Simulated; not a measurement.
**A faulty run on glassy CaAl2SiO6 (120 atoms)**

Program: an electronic-structure code. The cell: 24 Al, 12 Ca, 72 O and 12 Si.

File input.yaml:

```yaml
crystal:
  lattice:
    - [11.24782, 0.0, 0.0]
    - [0.0, 11.24782, 0.0]
    - [0.0, 0.0, 11.24782]
  atoms:
    - { symbol: Al, position: [0.52514, 0.70291, 0.72726] }
    - { symbol: Al, position: [0.72908, 0.96114, 0.96148] }
    - { symbol: Al, position: [0.47548, 0.2837, 0.41708] }
    - { symbol: Al, position: [0.33028, 0.40784, 0.82371] }
    - { symbol: Al, position: [0.27521, 0.10094, 0.44572] }
    - { symbol: Al, position: [0.06492, 0.48697, 0.89818] }
    - { symbol: Al, position: [0.9747, 0.94059, 0.12287] }
    - { symbol: Al, position: [0.63957, 0.73753, 0.12526] }
    - { symbol: Al, position: [0.7168, 0.02872, 0.53308] }
    - { symbol: Al, position: [0.92675, 0.86426, 0.55433] }
    - { symbol: Al, position: [0.58928, 0.52677, 0.37713] }
    - { symbol: Al, position: [0.12229, 0.37261, 0.10266] }
    - { symbol: Al, position: [0.86373, 0.59384, 0.47252] }
    - { symbol: Al, position: [0.67589, 0.3111, 0.18274] }
    - { symbol: Al, position: [0.51139, 0.47125, 0.6142] }
    - { symbol: Al, position: [0.85518, 0.72788, 0.9474] }
    - { symbol: Al, position: [0.86799, 0.1158, 0.30714] }
    - { symbol: Al, position: [0.09288, 0.68616, 0.08117] }
    [... 96 atom lines left out ...]
    - { symbol: Si, position: [0.04367, 0.11664, 0.62211] }
    - { symbol: Si, position: [0.56841, 0.32232, 0.93386] }
    - { symbol: Si, position: [0.8645, 0.7685, 0.29527] }
    - { symbol: Si, position: [0.76061, 0.5486, 0.72404] }
    - { symbol: Si, position: [0.3216, 0.76215, 0.89683] }
    - { symbol: Si, position: [0.4836, 0.76196, 0.30334] }
kpoints:
  mp_grid: { grid: [1, 1, 1] }
hamiltonian:
  xc: pbe
scf:
  occupations: { method: fixed }
  mixing_beta: 60
  max_iter: 100
output:
  forces: true
```

Started as:

```console
$ dft run input.yaml --threads 8 --pin off --max-ram 15872MiB --backend cpu --events-out ev --progress --plain --runs-dir out
```

The log of the run:

```text
Error: YAML parse error: error: line 133 column 3: unknown field `mixing_beta`, expected one of max_iter, algorithm, n_extra_bands, self_checks, convergence, lower_state_search, omitted_lower_state_checks, lower_solution_reach, mixing, occupations, eigensolver, initial_density, exx
   --> <input>:133:3
    |
131 | scf:
132 |   occupations: { method: fixed }
133 |   mixing_beta: 60
    |   ^ unknown field `mixing_beta`, expected one of max_iter, algorithm, n_extra_bands, self_checks, convergence, lower_state_search, omitted_lower_state_checks, lower_solution_reach, mixing, occupations, eigensolver, initial_density, exx
134 |   max_iter: 100
135 | output:
    |
```

Elapsed: 0.03 s, on 8 threads of Intel Xeon Platinum 8259CL at 2.50GHz (Skylake/Cascade Lake), shared host; peak memory 0.03 GiB.

Q: Name the fault and the fix.

A keyword of another program: scf.mixing_beta = 60.

The fix is to take the foreign keyword out.

The program refused it before any cycle.

[Logs are printed without paths, hosts, clocks, repeated set-up lines and the standing remarks that a program may print on its own settings, such as how far it seeks lower states.]

[Hosts, paths, dates, database ids (printed as entryN), source tags and the programs' standing remarks are cut or masked in the printed files.]
